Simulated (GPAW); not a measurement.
**Work function of 1T-CdBr2 monolayer at several levels**

Aim: the work function of both faces of 1T-CdBr2 monolayer, and its spread over functionals and bases. Where a layer proves gapped, the work function hangs on where the smearing puts the Fermi level, and the band edges take its place.

Main program and level: GPAW 26.7.0; GPAW, PAW setups; layer in a repeated cell with vacuum, relaxation of atoms and in-plane cell, in the first sound run; inputs show where later runs differ.

### Step 1. Starting point

The cell holds 3 atoms: 2 Br and 1 Cd. Cell: a = 4.070 Å, b = 4.070 Å, c = 18.169 Å, α = 90.0°, β = 90.0°, γ = 120.0°. Vacuum lies along c.

As a file:

```cif
data_structure
_symmetry_space_group_name_H-M 'P 1'
_symmetry_Int_Tables_number 1
_cell_length_a 4.0700
_cell_length_b 4.0700
_cell_length_c 18.1690
_cell_angle_alpha 90.000
_cell_angle_beta 90.000
_cell_angle_gamma 120.000
_cell_volume 260.65
loop_
_atom_site_label
_atom_site_type_symbol
_atom_site_fract_x
_atom_site_fract_y
_atom_site_fract_z
_atom_site_occupancy
Br1 Br 0.66667 0.33333 0.44031 1
Cd2 Cd 0.00000 0.00000 0.50000 1
Br3 Br 0.33333 0.66667 0.55969 1
```

### Step 2. Relaxing the atoms

The atoms are relaxed first, since the surface dipole, and with it the work function, follows the positions of the outer layers.

Input file run.py:

```python
import json
import numpy as np
from ase import Atoms
from ase.filters import FrechetCellFilter
from ase.optimize import BFGS
from gpaw import GPAW, PW

slab = Atoms(
    ['Br', 'Cd', 'Br'],
    positions=[
        [2.03500, 1.17491, 8.00000],
        [0.00000, 0.00000, 9.08449],
        [-0.00000, 2.34982, 10.16897]],
    cell=[[4.07, 0.0, 0.0], [-2.035, 3.52472, 0.0], [0.0, 0.0, 18.169]],
    pbc=[True, True, True])

slab.calc = GPAW(mode=PW(600), xc='PBE', kpts={'size': (9, 9, 1), 'gamma': True},
                 occupations={'name': 'fermi-dirac', 'width': 0.05}, nbands='160%',
                 convergence={'density': 1e-05}, maxiter=200,
                 symmetry={'tolerance': 1e-3}, txt='slab.txt')
result = {}
# The in-plane cell is free; stress needs a cell that repeats along all three vectors
path = []
opt = BFGS(FrechetCellFilter(slab, mask=[1, 1, 0, 0, 0, 1]), maxstep=0.2)
opt.attach(lambda: path.append((slab.get_potential_energy(), slab.positions.tolist(), slab.get_forces().tolist())))
result['relaxed'] = bool(opt.run(fmax=0.02, steps=45))
result['path'] = path
result['cell'] = slab.cell.tolist()
print('in-plane lattice', slab.cell.cellpar().round(4)[[0, 1, 5]])
energy = slab.get_potential_energy()
fermi = slab.calc.get_fermi_level()
v = slab.calc.get_electrostatic_potential().mean((0, 1)) - fermi
n = slab.calc.get_pseudo_density().mean((0, 1))
L = slab.cell[2, 2]
z = np.arange(len(v)) * L / len(v)
low, high = slab.positions[:, 2].min(), slab.positions[:, 2].max()
below, above = np.interp([low - 5.8, high + 5.8], z, v)
slopes = [np.interp(x, z, np.gradient(v, z)) for x in (low - 5.8, high + 5.8)]
eps = np.array([[slab.calc.get_eigenvalues(k, s) for k in range(len(slab.calc.get_ibz_k_points()))]
                for s in range(slab.calc.get_number_of_spins())]) - fermi
top, bottom = eps[eps < 0].max(), eps[eps > 0].min()
dipole = slab.get_dipole_moment()[2]
print(f'energy {energy:.4f} eV, Fermi level {fermi:.4f} eV, dipole {dipole:.5f} e A')
print(f'potential 5.8 A off the faces, from the Fermi level: lower {below:.4f} eV, upper {above:.4f} eV')
print(f'slope of the potential there: lower {slopes[0]:.5f}, upper {slopes[1]:.5f} eV/A')
print(f'nearest levels on the mesh: {top:.4f} and {bottom:.4f} eV')
print('magnetic moment', round(slab.get_magnetic_moment(), 3))
result.update(energy=energy, fermi=fermi, dipole=dipole, below=below, above=above, slopes=slopes, edges=[top, bottom],
              z=z.tolist(), v=v.tolist(), n=n.tolist(), positions=slab.positions.tolist(),
              forces=slab.get_forces(apply_constraint=False).tolist(), moments=slab.get_magnetic_moments().tolist())
json.dump(result, open('result.json', 'w'))
```

Started as:

```bash
$ OMP_NUM_THREADS=1 OPENBLAS_NUM_THREADS=1 python run.py
```

Log:

```text
Step          Energy          fmax
BFGS:    0       -5.384278        3.293474
BFGS:    1       -5.872694        2.519465
BFGS:    2       -6.558344        0.941300
BFGS:    3       -6.637455        0.510284
BFGS:    4       -6.657354        0.426708
BFGS:    5       -6.672358        0.517738
BFGS:    6       -6.706280        0.601978
BFGS:    7       -6.751348        0.563444
BFGS:    8       -6.793791        0.352667
BFGS:    9       -6.816014        0.114471
BFGS:   10       -6.818617        0.007007
in-plane lattice [  4.0564   4.0564 120.    ]
energy -6.8186 eV, Fermi level -3.2252 eV, dipole -0.00035 e A
potential 5.8 A off the faces, from the Fermi level: lower 6.1699 eV, upper 6.1706 eV
slope of the potential there: lower -0.00020, upper -0.00023 eV/A
nearest levels on the mesh: -1.1187 and 2.1170 eV
magnetic moment 0.0
```

Elapsed: 6.6 min, on 1 thread of Arm Neoverse V1, shared host; peak memory 0.39 GiB.

This step gave:

```yaml
dipole_along_the_normal: -3.52e-4 e·Å
levels_nearest_the_fermi_level_on_the_mesh: -1.119, 2.117 eV from the Fermi level
```

Electrostatic potential energy of an electron (without an applied field's), less the Fermi level, planar mean against z:

z (Å), electrostatic potential energy of an electron (without an applied field's), less the Fermi level, planar mean (eV) and a bar from the least value:
```
      0.0       6.17 ##############################
      0.5       6.17 ##############################
      1.0       6.17 ##############################
      1.5       6.17 ##############################
      2.0       6.17 ##############################
      2.5       6.17 ##############################
      3.0       6.17 ##############################
      3.5       6.17 ##############################
      4.0       6.17 ##############################
      4.5       6.17 ##############################
      5.0       6.16 ##############################
      5.5       6.10 ##############################
      6.0       5.84 #############################
      6.5       4.57 ###########################
      7.0      -0.96 ################
      7.5      -9.32 
      8.0      -3.63 ###########
      8.5      -2.77 #############
      9.0      -9.39 
      9.5      -5.02 ########
     10.0      -1.95 ##############
     10.5      -8.61 ##
     11.0      -4.41 ##########
     11.5       3.45 #########################
     12.0       5.61 #############################
     12.5       6.06 ##############################
     13.0       6.15 ##############################
     13.5       6.17 ##############################
     14.0       6.17 ##############################
     14.5       6.17 ##############################
     15.0       6.17 ##############################
     15.5       6.17 ##############################
     16.0       6.17 ##############################
     16.5       6.17 ##############################
     17.0       6.17 ##############################
     17.5       6.17 ##############################
     18.0       6.17 ##############################
```

The pseudo valence density, planar mean by z:

```
z (Å)  pseudo valence density, planar mean (e/Å³)
    4                                      3.3e-5
    5                                      7.7e-4
    6                                      0.0188
    7                                       0.252
    8                                       0.323
    9                                       0.818
   10                                       0.313
   11                                       0.280
   12                                      0.0323
   13                                     0.00131
   14                                      5.6e-5
```

The relaxation lowered the energy of the cell by 1.43 eV (energies extrapolated to zero smearing; the optimiser's log prints free energies). The largest force left on a free atom is 0.0054 eV/Å.

### Step 3. Plane waves, PBE

The work function is the vacuum plateau of the electrostatic potential less the Fermi level; a dipole layer lets the two faces have plateaus of their own.

This step: GPAW, PAW setups; slab in vacuum (GPAW 26.7.0).

The cell differs from the one that the last finished run ended in (c 18.169 → 19.138 Å).

run.py, as its differences from that of step 2:

```diff
@@ -3,4 +3,2 @@
 from ase import Atoms
-from ase.filters import FrechetCellFilter
-from ase.optimize import BFGS
 from gpaw import GPAW, PW
@@ -10,21 +8,14 @@
     positions=[
-        [2.03500, 1.17491, 8.00000],
-        [0.00000, 0.00000, 9.08449],
-        [-0.00000, 2.34982, 10.16897]],
-    cell=[[4.07, 0.0, 0.0], [-2.035, 3.52472, 0.0], [0.0, 0.0, 18.169]],
-    pbc=[True, True, True])
+        [2.02820, 1.17098, 8.00000],
+        [-0.00000, -0.00000, 9.56899],
+        [0.00000, 2.34196, 11.13798]],
+    cell=[[4.05639, -0.0, 0.0], [-2.0282, 3.51293, 0.0], [0.0, 0.0, 19.138]],
+    pbc=[True, True, False])
 
-slab.calc = GPAW(mode=PW(600), xc='PBE', kpts={'size': (9, 9, 1), 'gamma': True},
+slab.calc = GPAW(mode=PW(400), xc='PBE', kpts={'size': (9, 9, 1), 'gamma': True},
                  occupations={'name': 'fermi-dirac', 'width': 0.05}, nbands='160%',
                  convergence={'density': 1e-05}, maxiter=200,
+                 poissonsolver={'dipolelayer': 'xy'},
                  symmetry={'tolerance': 1e-3}, txt='slab.txt')
 result = {}
-# The in-plane cell is free; stress needs a cell that repeats along all three vectors
-path = []
-opt = BFGS(FrechetCellFilter(slab, mask=[1, 1, 0, 0, 0, 1]), maxstep=0.2)
-opt.attach(lambda: path.append((slab.get_potential_energy(), slab.positions.tolist(), slab.get_forces().tolist())))
-result['relaxed'] = bool(opt.run(fmax=0.02, steps=45))
-result['path'] = path
-result['cell'] = slab.cell.tolist()
-print('in-plane lattice', slab.cell.cellpar().round(4)[[0, 1, 5]])
 energy = slab.get_potential_energy()
```

Log:

```text
energy -6.7091 eV, Fermi level -2.5582 eV, dipole -0.00029 e A
potential 5.8 A off the faces, from the Fermi level: lower 5.3532 eV, upper 5.3561 eV
slope of the potential there: lower 0.00002, upper -0.00002 eV/A
nearest levels on the mesh: -1.9336 and 1.2979 eV
magnetic moment 0.0
```

It took 18 s on 1 thread; peak memory 0.2 GiB.

This step gave:

- dipole along the normal: -2.86e-4 e·Å
- levels nearest the Fermi level on the mesh: -1.934, 1.298 eV from the Fermi level
- upper work function: 5.356 eV
- lower work function: 5.353 eV
- upper ionisation energy: 7.290 eV

The electrostatic potential energy of an electron (without an applied field's), less the Fermi level, planar mean by z:

z (Å), electrostatic potential energy of an electron (without an applied field's), less the Fermi level, planar mean (eV) and a bar from the least value:
```
      0.0        5.4 ##############################
      0.5        5.4 ##############################
      1.0        5.4 ##############################
      1.5        5.4 ##############################
      2.0        5.4 ##############################
      2.5        5.4 ##############################
      3.0        5.4 ##############################
      3.5        5.4 ##############################
      4.0        5.4 ##############################
      4.5        5.4 ##############################
      5.0        5.4 ##############################
      5.5        5.3 ##############################
      6.0        5.3 ##############################
      6.5        5.0 #############################
      7.0        3.7 ###########################
      7.5       -2.1 ################
      8.0      -10.2 
      8.5       -4.2 ############
      9.0       -3.8 ############
      9.5      -10.2 
     10.0       -5.6 #########
     10.5       -2.9 ##############
     11.0       -9.5 #
     11.5       -4.9 ##########
     12.0        2.8 #########################
     12.5        4.8 #############################
     13.0        5.2 ##############################
     13.5        5.3 ##############################
     14.0        5.4 ##############################
     14.5        5.4 ##############################
     15.0        5.4 ##############################
     15.5        5.4 ##############################
     16.0        5.4 ##############################
     16.5        5.4 ##############################
     17.0        5.4 ##############################
     17.5        5.4 ##############################
     18.0        5.4 ##############################
     18.5        5.4 ##############################
     19.0        5.4 ##############################
```

Pseudo valence density, planar mean against z:

```csv
z (Å),"pseudo valence density, planar mean (e/Å³)"
0.00,0
0.64,0
1.28,0
1.91,0
2.55,8.5e-7
3.19,0
3.83,5.0e-6
4.47,3.0e-5
5.32,4.4e-4
5.95,0.00335
6.59,0.0257
7.23,0.166
7.87,0.276
8.51,0.323
9.14,0.448
9.78,0.694
10.42,0.308
11.06,0.281
11.70,0.244
12.33,0.0502
12.97,0.00659
13.61,8.7e-4
14.46,6.1e-5
15.10,7.4e-6
15.74,1.9e-6
16.37,0
17.01,0
17.65,0
18.29,0
18.93,0
```

The layer is gapped, so the Fermi level lies somewhere inside the gap, set by smearing and numerics, and these work functions are no property of the material; the band edges below the vacuum level are. The potential is flat to 1.9e-5 eV/Å where it is read, so the vacuum is wide enough.

### Step 4. Self-consistent run: xc = "revPBE"

The same geometry under revPBE, to see how far the functional moves the levels against the vacuum.

run.py, as its differences from that of step 3:

```diff
@@ -14,3 +14,3 @@
 
-slab.calc = GPAW(mode=PW(400), xc='PBE', kpts={'size': (9, 9, 1), 'gamma': True},
+slab.calc = GPAW(mode=PW(400), xc='revPBE', kpts={'size': (9, 9, 1), 'gamma': True},
                  occupations={'name': 'fermi-dirac', 'width': 0.05}, nbands='160%',
```

Log:

```text
energy -6.0039 eV, Fermi level -2.4615 eV, dipole -0.00029 e A
potential 5.8 A off the faces, from the Fermi level: lower 5.2564 eV, upper 5.2592 eV
slope of the potential there: lower 0.00002, upper -0.00002 eV/A
nearest levels on the mesh: -1.9601 and 1.3835 eV
magnetic moment 0.0
```

It took 18 s on 1 thread; peak memory 0.2 GiB.

Numbers from this step:

```
levels nearest the Fermi level on the mesh : -1.960, 1.384 eV from the Fermi level
upper work function                        : 5.259 eV
lower work function                        : 5.256 eV
upper ionisation energy                    : 7.219 eV
```

Table of electrostatic potential energy of an electron (without an applied field's), less the Fermi level, planar mean by z:

z (Å), electrostatic potential energy of an electron (without an applied field's), less the Fermi level, planar mean (eV) and a bar from the least value:
```
        0        5.3 ##############################
        1        5.3 ##############################
        2        5.3 ##############################
        3        5.3 ##############################
        4        5.3 ##############################
        5        5.3 ##############################
        6        5.2 ##############################
        7        3.6 ###########################
        8      -10.2 
        9       -3.9 ############
       10       -5.7 #########
       11       -9.6 #
       12        2.7 #########################
       13        5.1 ##############################
       14        5.3 ##############################
       15        5.3 ##############################
       16        5.3 ##############################
       17        5.3 ##############################
       18        5.3 ##############################
       19        5.3 ##############################
```

Table of pseudo valence density, planar mean by z:

```
z (Å)  pseudo valence density, planar mean (e/Å³)
    4                                      7.4e-6
    5                                      1.8e-4
    6                                     0.00399
    7                                      0.0915
    8                                       0.279
    9                                       0.367
   10                                       0.445
   11                                       0.290
   12                                       0.135
   13                                     0.00607
   14                                      2.7e-4
   15                                      1.2e-5
```

Force by atom:

```
atom  x (eV/Å)  y (eV/Å)  z (eV/Å)   size
 Br1     0.000     0.000    -0.154  0.154
 Cd2     0.000     0.000     0.000  0.000
 Br3     0.000     0.000     0.154  0.154
```

The highest filled level lies 1.96 eV under the Fermi level, so the ionisation energy from the upper face is 5.259 + 1.96 = 7.219 eV, against 7.290 eV in the base run.

### Step 5. Self-consistent run: xc = "LDA"

The same geometry under LDA, to see how far the functional moves the levels against the vacuum.

run.py, as its differences from that of step 4:

```diff
@@ -14,3 +14,3 @@
 
-slab.calc = GPAW(mode=PW(400), xc='revPBE', kpts={'size': (9, 9, 1), 'gamma': True},
+slab.calc = GPAW(mode=PW(400), xc='LDA', kpts={'size': (9, 9, 1), 'gamma': True},
                  occupations={'name': 'fermi-dirac', 'width': 0.05}, nbands='160%',
```

Log:

```text
energy -8.1347 eV, Fermi level -2.8517 eV, dipole -0.00029 e A
potential 5.8 A off the faces, from the Fermi level: lower 5.6236 eV, upper 5.6264 eV
slope of the potential there: lower 0.00002, upper -0.00002 eV/A
nearest levels on the mesh: -1.8544 and 1.1414 eV
magnetic moment 0.0
```

Wall time 17 s (1 thread); peak memory 0.19 GiB.

This step gave:

| Item | Value |
| --- | --- |
| dipole along the normal | -2.87e-4 e·Å |
| levels nearest the Fermi level on the mesh | -1.854, 1.141 eV from the Fermi level |
| upper work function | 5.626 eV |
| lower work function | 5.624 eV |
| upper ionisation energy | 7.481 eV |

The highest filled level lies 1.85 eV under the Fermi level, so the ionisation energy from the upper face is 5.626 + 1.85 = 7.481 eV, against 7.290 eV in the base run.

### Step 6. Self-consistent run: xc = "vdW-DF2"

The same geometry under vdW-DF2, to see how far the functional moves the levels against the vacuum (the van der Waals functionals take revPBE setups).

run.py, as its differences from that of step 5:

```diff
@@ -14,3 +14,3 @@
 
-slab.calc = GPAW(mode=PW(400), xc='LDA', kpts={'size': (9, 9, 1), 'gamma': True},
+slab.calc = GPAW(mode=PW(400), xc='vdW-DF2', kpts={'size': (9, 9, 1), 'gamma': True},
                  occupations={'name': 'fermi-dirac', 'width': 0.05}, nbands='160%',
```

Log:

```text
energy -238.1160 eV, Fermi level -2.6741 eV, dipole -0.00029 e A
potential 5.8 A off the faces, from the Fermi level: lower 5.5610 eV, upper 5.5638 eV
slope of the potential there: lower 0.00001, upper -0.00001 eV/A
nearest levels on the mesh: -2.0507 and 0.9713 eV
magnetic moment 0.0
```

Run time: 28 s. Hardware: 1 thread; peak memory 0.39 GiB.

This step gave:

```yaml
dipole_along_the_normal: -2.86e-4 e·Å
levels_nearest_the_fermi_level_on_the_mesh: -2.051, 0.9713 eV from the Fermi level
upper_work_function: 5.564 eV
lower_work_function: 5.561 eV
upper_ionisation_energy: 7.615 eV
```

The electrostatic potential energy of an electron (without an applied field's), less the Fermi level, planar mean by z:

```csv
z (Å),"electrostatic potential energy of an electron (without an applied field's), less the Fermi level, planar mean (eV)"
0,5.56
1,5.56
2,5.56
3,5.56
4,5.56
5,5.56
6,5.47
7,3.75
8,-10.2
9,-4.01
10,-5.83
11,-9.64
12,2.82
13,5.43
14,5.56
15,5.56
16,5.56
17,5.56
18,5.56
19,5.56
```

The highest filled level lies 2.05 eV under the Fermi level, so the ionisation energy from the upper face is 5.564 + 2.05 = 7.615 eV, against 7.290 eV in the base run.

### Step 7. Self-consistent run: xc = "RPBE"

The same geometry under RPBE, to see how far the functional moves the levels against the vacuum.

run.py, as its differences from that of step 6:

```diff
@@ -14,3 +14,3 @@
 
-slab.calc = GPAW(mode=PW(400), xc='vdW-DF2', kpts={'size': (9, 9, 1), 'gamma': True},
+slab.calc = GPAW(mode=PW(400), xc='RPBE', kpts={'size': (9, 9, 1), 'gamma': True},
                  occupations={'name': 'fermi-dirac', 'width': 0.05}, nbands='160%',
```

Log:

```text
energy -5.9450 eV, Fermi level -2.4562 eV, dipole -0.00029 e A
potential 5.8 A off the faces, from the Fermi level: lower 5.2616 eV, upper 5.2644 eV
slope of the potential there: lower 0.00002, upper -0.00002 eV/A
nearest levels on the mesh: -1.9653 and 1.3947 eV
magnetic moment 0.0
```

The job ended after 19 s (1 thread; peak memory 0.2 GiB).

Numbers from this step:

- levels nearest the Fermi level on the mesh: -1.965, 1.395 eV from the Fermi level
- upper work function: 5.264 eV
- lower work function: 5.262 eV
- upper ionisation energy: 7.230 eV

The highest filled level lies 1.97 eV under the Fermi level, so the ionisation energy from the upper face is 5.264 + 1.97 = 7.230 eV, against 7.290 eV in the base run.

[end of part 1 of 2]

[Logs are printed without paths, hosts, clocks, repeated set-up lines and the standing remarks that a program may print on its own settings, such as how far it seeks lower states.]

[Hosts, paths, dates, database ids (printed as entryN), source tags and the programs' standing remarks are cut or masked in the printed files.]
